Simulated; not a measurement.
Records of electronic-structure calculations.

```
CaCd2AsP (built on the sites of a database entry of CaCd2P2): relaxing the cell 
1.0
     4.34814    0.00000    0.00000
    -2.17407    3.76559    0.00000
     0.00000    0.00000    7.11846
Ca Cd P As
1 2 1 1
Direct
  0.00000 0.00000 0.00479
  0.33333 0.66667 0.63054
  0.66667 0.33333 0.35907
  0.33333 0.66667 0.24190
  0.66667 0.33333 0.76370
# method: DFT r2SCAN, scalar-relativistic, plane waves, PAW
# program: unnamed code
# settings of one run: cutoff 500 eV, 6×6×4 k-mesh, fixed occupations
# cost: 3 runs, 42 s in all on 8 threads of Arm Neoverse V2, shared host (the runs of this entry)
# notes: The structure was built from a prototype and need not be the compound’s stable phase. The starting cell was built on a prototype and not taken from a measurement, so the phase need not exist.
# space group after relaxation (within 0.01 Å): P3m1
# lattice constant a: 4.348 Å
# lattice constant b: 4.348 Å
# lattice constant c: 7.118 Å
# volume per atom: 23.3 Å³
# gap on the k-mesh: 0.983 eV
```

[Logs are printed without paths, hosts, clocks, repeated set-up lines and the standing remarks that a program may print on its own settings, such as how far it seeks lower states.]

[Hosts, paths, dates, database ids (printed as entryN), source tags and the programs' standing remarks are cut or masked in the printed files.]
